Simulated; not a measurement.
## B on Nb(110): change of the work function

Aim: the work function of Nb(110) at several coverages of B (longbridge site), and the dipole that each adsorbate carries.

Method: plane-wave DFT, PBE, built-in PAW, in the first sound run; inputs show where later runs differ.

This is a report of a sequence of runs, with most program output left out.

### Step 1. Starting point

The cell holds 4 atoms: 4 Nb. Cell: a = 2.858 Å, b = 2.858 Å, c = 25.000 Å, α = 90.0°, β = 90.0°, γ = 70.5°. Vacuum lies along c.

### Step 2. The clean slab

The bare slab comes first, as the zero from which every change is counted. The two lowest layers are held at bulk places and the upper ones relax. The dipole correction removes the false field that a one-sided slab makes across the periodic vacuum, so each face gets a flat vacuum level of its own.

The input, input.yaml:

```yaml
crystal:
  lattice:
    - [2.3334523779, -1.65, 0.0]
    - [2.3334523779, 1.65, 0.0]
    - [0.0, 0.0, 25.0003571337]
  atoms:
    - { symbol: Nb, position: [0.0, 0.0, 0.3599948573] }
    - { symbol: Nb, position: [0.5, 0.5, 0.4533316191] }
    - { symbol: Nb, position: [0.0, 0.0, 0.5466683809] }
    - { symbol: Nb, position: [0.5, 0.5, 0.6400051427] }
kpoints:
  mp_grid: { grid: [11, 11, 1] }
hamiltonian:
  xc: pbe
scf:
  occupations: { method: fermi_dirac, width: 0.1 }
  convergence: { dr2_threshold: 1.0e-08 }
efield:
  axis: 3
  dipole_correction: true
  ramp_position: 0.97
  ramp_width: 0.06
relax:
  f_tol: 0.02
  max_steps: 60
  constraints: [{ sites: [0, 1] }]
output:
  write_potential: true
  write_density: true
  volumetric_format: npy
```

Launch:

```
$ dft run input.yaml --threads 4 --pin off --max-ram 6144MiB --backend cpu --events-out ev --progress --plain --runs-dir out
```

Elapsed: 24 s, on 4 threads of AMD EPYC 7R43, shared host; peak memory 0.58 GiB.

The steps of the relaxation:

```tsv
step	energy less that of the first step (eV)	largest force component (eV/Å)
1	0.0000	0.4320
2	0.0056	0.6145
3	-0.0188	0.0234
4	-0.0189	0.0064
```

Relaxation step 2 was tried and not accepted.

Forces are held to the 4 operations that the run works with; a distortion that breaks them can't arise in this run.

The atoms that moved most (Å):

```tsv
atom	dx	dy	dz	length
Nb4	0.000	0.000	-0.067	0.067
Nb3	0.000	0.000	0.029	0.029
```

This step gave:

```
energy at zero smearing        : -18207.1372 eV
work function, upper face      : 4.485 eV
work function, lower face      : 4.532 eV
dipole along the normal        : 0.001984 e·Å
step between the vacuum levels : -0.04661 eV
```

Running mean over 2.333 Å of the planar mean; the ramp of the sawtooth is left out. Electron's electrostatic potential energy less the Fermi level against z:

```tsv
z (Å)	electron's electrostatic potential energy less the Fermi level (eV)
4	4.53
5	4.51
6	4.34
7	2.79
8	-5.86
9	-11.0
10	-10.9
11	-10.9
12	-10.8
13	-10.7
14	-11.2
15	-11.9
16	-11.1
17	-5.17
18	2.99
19	4.32
20	4.47
21	4.48
```

The relaxation took 4 steps and lowered the energy by 0.019 eV; the largest force on the free atoms ends at 0.0064 eV/Å.

The work function of the upper face is 4.49 eV.

### Step 3. Adsorbate added, k-mesh 6×6×1, coverage 0.25 ML

System of this step: Nb16B (B/Nb(110)). The cell holds 17 atoms: 16 Nb and 1 B. Cell: a = 5.716 Å, b = 5.716 Å, c = 26.784 Å, α = 90.0°, β = 90.0°, γ = 70.5°. Vacuum lies along c.

The clean slab as it ended is repeated in the plane and the adsorbate is set on one face; the cell's size fixes the coverage, and the k-mesh shrinks with it to keep the sampling density about even. Adsorbate and upper layers relax, since the dipole depends on the height.

The input, input.yaml:

```yaml
crystal:
  lattice:
    - [4.6669047558, -3.3, 0.0]
    - [4.6669047558, 3.3, 0.0]
    - [0.0, 0.0, 26.784477189]
  atoms:
    - { symbol: Nb, position: [0.0, 0.0, 0.3360155189] }
    - { symbol: Nb, position: [0.25, 0.25, 0.4231350979] }
    - { symbol: Nb, position: [0.0, 0.0, 0.5113508672] }
    - { symbol: Nb, position: [0.25, 0.25, 0.594860157] }
    - { symbol: Nb, position: [0.0, 0.5, 0.3360155189] }
    - { symbol: Nb, position: [0.25, 0.75, 0.4231350979] }
    - { symbol: Nb, position: [0.0, 0.5, 0.5113508672] }
    - { symbol: Nb, position: [0.25, 0.75, 0.594860157] }
    - { symbol: Nb, position: [0.5, 0.0, 0.3360155189] }
    - { symbol: Nb, position: [0.75, 0.25, 0.4231350979] }
    - { symbol: Nb, position: [0.5, 0.0, 0.5113508672] }
    - { symbol: Nb, position: [0.75, 0.25, 0.594860157] }
    - { symbol: Nb, position: [0.5, 0.5, 0.3360155189] }
    - { symbol: Nb, position: [0.75, 0.75, 0.4231350979] }
    - { symbol: Nb, position: [0.5, 0.5, 0.5113508672] }
    - { symbol: Nb, position: [0.75, 0.75, 0.594860157] }
    - { symbol: B, position: [0.0, 0.0, 0.6639844811] }
kpoints:
  mp_grid: { grid: [6, 6, 1] }
hamiltonian:
  xc: pbe
scf:
  occupations: { method: fermi_dirac, width: 0.1 }
  convergence: { dr2_threshold: 1.0e-08 }
efield:
  axis: 3
  dipole_correction: true
  ramp_position: 0.97
  ramp_width: 0.06
relax:
  f_tol: 0.02
  max_steps: 60
  constraints: [{ sites: [0, 1, 4, 5, 8, 9, 12, 13] }]
output:
  bader: true
  dos: { projected: true, e_range: [-8, 4] }
  write_potential: true
  write_density: true
  volumetric_format: npy
  elf: true
```

Wall time 6.9 min (4 threads); peak memory 2.9 GiB; 26 min of CPU time.

Relaxation path:

```tsv
step	energy less that of the first step (eV)	largest force component (eV/Å)
1	0.0000	2.9817
2	-0.7689	2.2164
3	-1.2529	1.0954
4	-1.4874	0.3597
5	-1.5018	0.1582
6	-1.5009	0.2076
7	-1.5062	0.0152
```

Relaxation step 6 was tried and not accepted.

Forces are held to the 4 operations that the run works with; a distortion that breaks them can't arise in this run.

The atoms that moved most (Å):

```tsv
atom	dx	dy	dz	length
B17	0.000	0.000	-0.702	0.702
Nb4	-0.141	0.000	0.153	0.208
Nb16	0.141	0.000	0.153	0.208
Nb12	0.000	0.164	0.024	0.166
Nb8	0.000	-0.164	0.024	0.166
Nb15	0.000	0.000	-0.071	0.071
Nb3	0.000	0.000	-0.041	0.041
```

The relaxed structure:

```cif
data_structure
_symmetry_space_group_name_H-M 'P 1'
_symmetry_Int_Tables_number 1
_cell_length_a 5.7158
_cell_length_b 5.7158
_cell_length_c 26.7845
_cell_angle_alpha 90.000
_cell_angle_beta 90.000
_cell_angle_gamma 70.529
_cell_volume 825.00
loop_
_atom_site_label
_atom_site_type_symbol
_atom_site_fract_x
_atom_site_fract_y
_atom_site_fract_z
_atom_site_occupancy
Nb1 Nb 0.00000 0.00000 0.33602 1
Nb2 Nb 0.25000 0.25000 0.42314 1
Nb3 Nb 0.00000 0.00000 0.50981 1
Nb4 Nb 0.23494 0.23494 0.60057 1
Nb5 Nb 0.00000 0.50000 0.33602 1
Nb6 Nb 0.25000 0.75000 0.42314 1
Nb7 Nb 0.00000 0.50000 0.51120 1
Nb8 Nb 0.27488 0.72512 0.59574 1
Nb9 Nb 0.50000 0.00000 0.33602 1
Nb10 Nb 0.75000 0.25000 0.42314 1
Nb11 Nb 0.50000 0.00000 0.51120 1
Nb12 Nb 0.72512 0.27488 0.59574 1
Nb13 Nb 0.50000 0.50000 0.33602 1
Nb14 Nb 0.75000 0.75000 0.42314 1
Nb15 Nb 0.50000 0.50000 0.50871 1
Nb16 Nb 0.76506 0.76506 0.60057 1
B17 B 0.00000 0.00000 0.63779 1
```

Numbers from this step:

```yaml
energy_at_zero_smearing: -72983.9212 eV
work_function_upper_face: 4.964 eV
work_function_lower_face: 4.536 eV
dipole_along_the_normal: -0.07283 e·Å
step_between_the_vacuum_levels: 0.4278 eV
```

Running mean over 2.333 Å of the planar mean; the ramp of the sawtooth is left out. Electron's electrostatic potential energy less the Fermi level against z:

z (Å), electron's electrostatic potential energy less the Fermi level (eV) and a bar from the least value:
```
        4        4.5 #############################
        5        4.5 #############################
        6        4.3 #############################
        7        2.8 ##########################
        8       -5.9 ##########
        9      -11.1 #
       10      -11.0 #
       11      -10.9 #
       12      -11.0 #
       13      -10.9 #
       14      -10.9 #
       15      -10.8 #
       16      -11.5 
       17       -6.9 ########
       18        2.3 #########################
       19        4.7 ##############################
       20        4.9 ##############################
       21        5.0 ##############################
       22        5.0 ##############################
       23        5.0 ##############################
```

The density of states has structure finer than the step of the table below, so its rows give means over 0.25 eV, whole bins alone (the curve runs from -8 to 1.47 eV). Peaks (eV: height): -1.710: 31.2, -1.470: 53.8, -1.380: 44.2, -1.260: 28.5, -1.140: 31.1, -0.930: 35.3, -0.330: 39.5.

Table of density of states by energy, zero at the Fermi level; means over each step:

```tsv
energy (eV)	density of states (states/eV a cell)
-7.00	0
-6.75	0.823
-6.50	2.36
-6.25	4.15
-6.00	0
-5.75	0
-5.50	0.0121
-5.25	0.878
-5.00	1.03
-4.75	1.18
-4.50	1.30
-4.25	2.54
-4.00	2.80
-3.75	4.48
-3.50	10.8
-3.25	16.5
-3.00	18.4
-2.75	22.1
-2.50	22.8
-2.25	18.0
-2.00	14.9
-1.75	16.1
-1.50	35.5
-1.25	24.6
-1.00	24.4
-0.75	20.4
-0.50	26.5
-0.25	27.0
0.00	21.3
0.25	18.6
0.50	14.1
0.75	12.8
1.00	12.1
1.25	12.6
```

Projected DOS per atom over height of the atomic layer and energy from the Fermi level. Layers: Nb4 Nb4 Nb4 Nb4 B from below.

Ten even steps from '_' (0.00 states/eV) to '@' (2.28 states/eV), each cell a mean:
```
==::::--..
==::::--::
++::::==--
**====**..
@@++****::
**++++**::
%%%%####::
====++====
==--====--
****++++--
--**++--::
::----::..
____..____
__________
__________
__________
__________
________--
______..++
__________
__________
__________
```
Columns: height of the atomic layer (Å) from 9 to 17.1 (not evenly spaced); rows upwards: energy from the Fermi level (eV) from -7.96 to 1.45.

Valence density in the ca plane at fractional y = 0.000, with atoms of Nb and B within 0.2 Å of it. It is the smooth field of the valence electrons, not physical close to the nuclei.

Ten steps, logarithmic in the rise over the least value, from '0' (0.0 e/Å³) to '9' (5.0 e/Å³), each cell a mean:
```
99986433333479998533345555320000000000000000
78864333333357886433345554310000000000000000
45543333433344554333444443210000000000000000
34433333433334443333444332100000000000000000
45543333433344554333443321100000000000000000
78874333333357886433333221000000000000000000
99986433333469998533333221000000000000000000
99996433333479999643333211000000000000000000
89985433333468997533333221000000000000000000
57754333333346775433443321000000000000000000
34443333433334443333444322100000000000000000
34443333433334443333444432110000000000000000
57754333333346765333344544210000000000000000
89985433333468997433345554310000000000000000
99996433333479998533345544320000000000000000
```
Columns run along c (16.0 Å, from fractional 0.32 to 0.92 of the cell), rows up along a (5.7 Å). Atoms in or near the plane, at fractional coordinates: Nb at (0.34, 0.00), Nb at (0.51, 0.00), Nb at (0.34, 0.50), Nb at (0.51, 0.50), B at (0.64, 0.00).

ELF in the ca plane at fractional y = 0.000, with atoms of Nb and B within 0.2 Å of it. It is the smooth field of the valence electrons, not physical close to the nuclei.

Ten even steps from '0' (0.00) to '9' (0.82), each cell a mean:
```
96784354445258678324577325774210000000000000
68852453345336884234458999874200000000000000
34333543335533332354346899863100000000000000
33345543335653333554334567642100000000000000
34433543335533332354323344321000000000000000
68852453345336885244322333210000000000000000
96784454444258678335433443210000000000000000
94584355444268459435544444210000000000000000
88873454344248887235433343210000000000000000
46633443335424653244322333310000000000000000
33334543335643223454333455431000000000000000
33334543335543323554335788753100000000000000
46633443345424653244357999864100000000000000
88873454345248887224468667874200000000000000
94584354455268359324575103774210000000000000
```
Columns run along c (16.0 Å, from fractional 0.32 to 0.92 of the cell), rows up along a (5.7 Å). Atoms in or near the plane, at fractional coordinates: Nb at (0.34, 0.00), Nb at (0.51, 0.00), Nb at (0.34, 0.50), Nb at (0.51, 0.50), B at (0.64, 0.00).

Electrostatic potential energy in the ca plane at fractional y = 0.000, with atoms of Nb and B within 0.2 Å of it. With pseudopotentials it is smooth inside the atoms' cores, unlike the true potential.

Ten even steps from '0' (-68 eV) to '9' (8 eV), each cell a mean:
```
10027999999851003799997325899999999999999999
53368999999975336899998778999999999999999999
87789999999998788999999999999999999999999999
98899999999999889999989999999999999999999999
87789999999998778999989999999999999999999999
53358999999975336899999999999999999999999999
20027999999861003799999999999999999999999999
10016999999851002799999999999999999999999999
31147999999973114899999999999999999999999999
75678999999987567999989999999999999999999999
88899999999999889999989999999999999999999999
88899999999998889999999999999999999999999999
75678999999987567999999889999999999999999999
31147999999862014899998547999999999999999999
10016999999850002799996114899999999999999999
```
Columns run along c (16.0 Å, from fractional 0.32 to 0.92 of the cell; values clipped at the 3rd and 97th percentile), rows up along a (5.7 Å). Atoms in or near the plane, at fractional coordinates: Nb at (0.34, 0.00), Nb at (0.51, 0.00), Nb at (0.34, 0.50), Nb at (0.51, 0.50), B at (0.64, 0.00).

The relaxation took 7 steps and lowered the energy by 1.5 eV; the largest force on the free atoms ends at 0.015 eV/Å.

By hand: a sheet of dipoles makes a step −p/(ε₀A) in the electron's potential. With e/ε₀ = 180.95 V·Å, p = -0.07283 e·Å and A = 30.80 Å², that is −180.95 × (-0.07283) / 30.80 = +0.428 eV, and the two vacuum levels of the run differ by +0.428 eV.

The covered face has 4.96 eV, +0.48 eV against the clean one; the bare back face has moved by +0.00 eV, a measure of how thin the slab is.

### Step 4. The covered slab, k-mesh 6×6×1, coverage 0.5 ML

System of this step: Nb8B (B/Nb(110)). The cell holds 18 atoms: 16 Nb and 2 B. Cell: a = 5.716 Å, b = 5.716 Å, c = 26.784 Å, α = 90.0°, β = 90.0°, γ = 70.5°. Vacuum lies along c.

Another coverage, to see how the dipoles act on each other as their distance changes.

input.yaml, as its differences from that of step 3:

```diff
@@ -23,2 +23,3 @@
     - { symbol: B, position: [0.0, 0.0, 0.6639844811] }
+    - { symbol: B, position: [0.5, 0.5, 0.6639844811] }
 kpoints:
@@ -45,2 +46 @@
   volumetric_format: npy
-  elf: true
```

Run time: 6.7 min. Hardware: 4 threads; peak memory 3 GiB.

The steps of the relaxation:

```tsv
step	energy less that of the first step (eV)	largest force component (eV/Å)
1	0.0000	2.9458
2	-1.6771	2.0461
3	-2.3778	0.7701
4	-2.6129	0.3288
5	-2.6368	0.1079
6	-2.6411	0.0160
```

Forces are held to the 8 operations that the run works with; a distortion that breaks them can't arise in this run.

The atoms that moved most (Å):

```tsv
atom	dx	dy	dz	length
B18	0.000	0.000	-0.564	0.564
B17	0.000	0.000	-0.564	0.564
Nb4	0.000	0.000	0.310	0.310
Nb16	0.000	0.000	0.310	0.310
Nb15	0.000	0.000	-0.066	0.066
Nb3	0.000	0.000	-0.066	0.066
Nb8	0.000	0.000	-0.024	0.024
Nb12	0.000	0.000	-0.024	0.024
```

Final coordinates:

```cif
data_structure
_symmetry_space_group_name_H-M 'P 1'
_symmetry_Int_Tables_number 1
_cell_length_a 5.7158
_cell_length_b 5.7158
_cell_length_c 26.7845
_cell_angle_alpha 90.000
_cell_angle_beta 90.000
_cell_angle_gamma 70.529
_cell_volume 825.00
loop_
_atom_site_label
_atom_site_type_symbol
_atom_site_fract_x
_atom_site_fract_y
_atom_site_fract_z
_atom_site_occupancy
Nb1 Nb 0.00000 0.00000 0.33602 1
Nb2 Nb 0.25000 0.25000 0.42314 1
Nb3 Nb 0.00000 0.00000 0.50888 1
Nb4 Nb 0.25000 0.25000 0.60644 1
Nb5 Nb 0.00000 0.50000 0.33602 1
Nb6 Nb 0.25000 0.75000 0.42314 1
Nb7 Nb 0.00000 0.50000 0.51150 1
Nb8 Nb 0.25000 0.75000 0.59396 1
Nb9 Nb 0.50000 0.00000 0.33602 1
Nb10 Nb 0.75000 0.25000 0.42314 1
Nb11 Nb 0.50000 0.00000 0.51150 1
Nb12 Nb 0.75000 0.25000 0.59396 1
Nb13 Nb 0.50000 0.50000 0.33602 1
Nb14 Nb 0.75000 0.75000 0.42314 1
Nb15 Nb 0.50000 0.50000 0.50888 1
Nb16 Nb 0.75000 0.75000 0.60644 1
B17 B 0.00000 0.00000 0.64294 1
B18 B 0.50000 0.50000 0.64294 1
```

Numbers from this step:

```yaml
energy_at_zero_smearing: -73139.0639 eV
work_function_upper_face: 4.955 eV
work_function_lower_face: 4.546 eV
dipole_along_the_normal: -0.06958 e·Å
step_between_the_vacuum_levels: 0.4088 eV
```

The density of states has structure finer than the step of the table below, so its rows give means over 0.25 eV, whole bins alone (the curve runs from -8 to 1.47 eV). Peaks (eV: height): -1.740: 30.7, -1.680: 42.5, -1.560: 53.3, -1.440: 36.7, -1.260: 34.7, -1.050: 29.2, -0.540: 31.8.

Density of states against energy, zero at the Fermi level; means over each step:

```tsv
energy (eV)	density of states (states/eV a cell)
-7.50	0
-7.25	0.182
-7.00	1.42
-6.75	1.70
-6.50	2.34
-6.25	2.27
-6.00	2.95
-5.75	3.83
-5.50	1.13
-5.25	0.831
-5.00	0.998
-4.75	1.15
-4.50	1.23
-4.25	2.04
-4.00	2.83
-3.75	5.23
-3.50	9.39
-3.25	19.2
-3.00	19.7
-2.75	22.6
-2.50	24.6
-2.25	16.8
-2.00	13.1
-1.75	22.4
-1.50	34.0
-1.25	24.8
-1.00	22.7
-0.75	21.9
-0.50	29.2
-0.25	23.7
0.00	20.1
0.25	17.8
0.50	14.7
0.75	14.5
1.00	13.2
1.25	15.0
```

Projected DOS per atom over height of the atomic layer and energy from the Fermi level. Layers: Nb4 Nb4 Nb4 Nb4 B2 from below.

Values in states/eV, 22 rows by 5 columns, each cell a mean:
```
1.14 0.53 0.65 0.89 0.60
0.92 0.57 0.59 0.81 0.74
1.23 0.59 0.69 1.02 0.65
1.43 1.09 1.12 1.05 0.47
2.27 1.36 1.57 1.32 0.43
1.55 1.20 1.28 1.28 0.53
1.88 1.86 1.54 1.25 0.69
1.06 1.18 1.48 1.48 0.97
0.93 0.83 0.89 0.98 0.61
1.41 1.65 1.32 1.19 0.63
0.83 1.38 1.20 1.07 0.56
0.51 0.76 0.89 0.72 0.32
0.20 0.20 0.29 0.18 0.06
0.09 0.15 0.14 0.04 0.01
0.06 0.12 0.08 0.01 0.01
0.04 0.09 0.05 0.01 0.01
0.00 0.00 0.01 0.30 0.65
0.00 0.00 0.01 0.33 0.66
0.00 0.00 0.02 0.33 0.56
0.00 0.00 0.02 0.21 0.27
0.00 0.00 0.00 0.01 0.02
0.00 0.00 0.00 0.00 0.00
```
Columns: height of the atomic layer (Å) from 9 to 17.2 (not evenly spaced); rows upwards: energy from the Fermi level (eV) from -7.96 to 1.45.

The relaxation took 6 steps and lowered the energy by 2.6 eV; the largest force on the free atoms ends at 0.016 eV/Å.

The covered face has 4.95 eV, +0.47 eV against the clean one; the bare back face has moved by +0.01 eV, a measure of how thin the slab is.

### Step 5. The covered slab, k-mesh 11×11×1, coverage 1 ML

System of this step: Nb4B (B/Nb(110)). The cell holds 5 atoms: 4 Nb and 1 B. Its edges and angles: a = 2.858 Å, b = 2.858 Å, c = 26.784 Å, α = 90.0°, β = 90.0°, γ = 70.5°. Vacuum lies along c.

input.yaml, the sections that differ from step 4:

```yaml
crystal:
  lattice:
    - [2.3334523779, -1.65, 0.0]
    - [2.3334523779, 1.65, 0.0]
    - [0.0, 0.0, 26.784477189]
  atoms:
    - { symbol: Nb, position: [0.0, 0.0, 0.3360155189] }
    - { symbol: Nb, position: [0.5, 0.5, 0.4231350979] }
    - { symbol: Nb, position: [0.0, 0.0, 0.5113508672] }
    - { symbol: Nb, position: [0.5, 0.5, 0.594860157] }
    - { symbol: B, position: [0.0, 0.0, 0.6639844811] }
kpoints:
  mp_grid: { grid: [11, 11, 1] }
relax:
  f_tol: 0.02
  max_steps: 60
  constraints: [{ sites: [0, 1] }]
output:
  bader: true
  write_potential: true
  write_density: true
  volumetric_format: npy
# hamiltonian, scf, efield: as in step 4
```

It took 71 s on 4 threads; peak memory 0.61 GiB.

Relaxation path:

```tsv
step	energy less that of the first step (eV)	largest force component (eV/Å)
1	0.0000	2.4688
2	-0.7103	1.1213
3	-0.7469	1.0858
4	-0.7958	0.1617
5	-0.7970	0.0032
```

Forces are held to the 4 operations that the run works with; a distortion that breaks them can't arise in this run.

The atoms that moved most (Å):

```tsv
atom	dx	dy	dz	length
B5	0.000	0.000	-0.381	0.381
Nb4	0.000	0.000	0.141	0.141
Nb3	0.000	0.000	-0.037	0.037
```

Final coordinates:

```cif
data_structure
_symmetry_space_group_name_H-M 'P 1'
_symmetry_Int_Tables_number 1
_cell_length_a 2.8579
_cell_length_b 2.8579
_cell_length_c 26.7845
_cell_angle_alpha 90.000
_cell_angle_beta 90.000
_cell_angle_gamma 70.529
_cell_volume 206.25
loop_
_atom_site_label
_atom_site_type_symbol
_atom_site_fract_x
_atom_site_fract_y
_atom_site_fract_z
_atom_site_occupancy
Nb1 Nb 0.00000 0.00000 0.33602 1
Nb2 Nb 0.50000 0.50000 0.42314 1
Nb3 Nb 0.00000 0.00000 0.50996 1
Nb4 Nb 0.50000 0.50000 0.60013 1
B5 B 0.00000 0.00000 0.64977 1
```

Running mean over 2.333 Å of the planar mean; the ramp of the sawtooth is left out. Electron's electrostatic potential energy less the Fermi level against z:

z (Å), electron's electrostatic potential energy less the Fermi level (eV) and a bar from the least value:
```
        4        4.6 #############################
        5        4.5 #############################
        6        4.4 #############################
        7        2.8 ##########################
        8       -5.9 ###########
        9      -11.0 #
       10      -11.0 ##
       11      -10.9 ##
       12      -11.0 ##
       13      -11.0 ##
       14      -10.7 ##
       15      -10.1 ###
       16      -11.9 
       17      -10.4 ###
       18       -1.3 ###################
       19        3.9 ############################
       20        5.0 ##############################
       21        5.1 ##############################
       22        5.1 ##############################
       23        5.1 ##############################
```

The relaxation took 5 steps and lowered the energy by 0.80 eV; the largest force on the free atoms ends at 0.0032 eV/Å.

The covered face has 5.08 eV, +0.60 eV against the clean one; the bare back face has moved by +0.03 eV, a measure of how thin the slab is.

[end of part 1 of 2]

[Logs are printed without paths, hosts, clocks, repeated set-up lines and the standing remarks that a program may print on its own settings, such as how far it seeks lower states.]

[Hosts, paths, dates, database ids (printed as entryN), source tags and the programs' standing remarks are cut or masked in the printed files.]

[Maps of the electrostatic potential energy from the program leave out the sawtooth potential of an applied field or a dipole correction, so their vacuum need not be flat; planar profiles and work functions include it.]

[The density of states shown here was stored with 400 of the rows of the run's finer table, so its peaks can read low, often by over a quarter, or be missed, and its means over a window can be off by a tenth or more.]
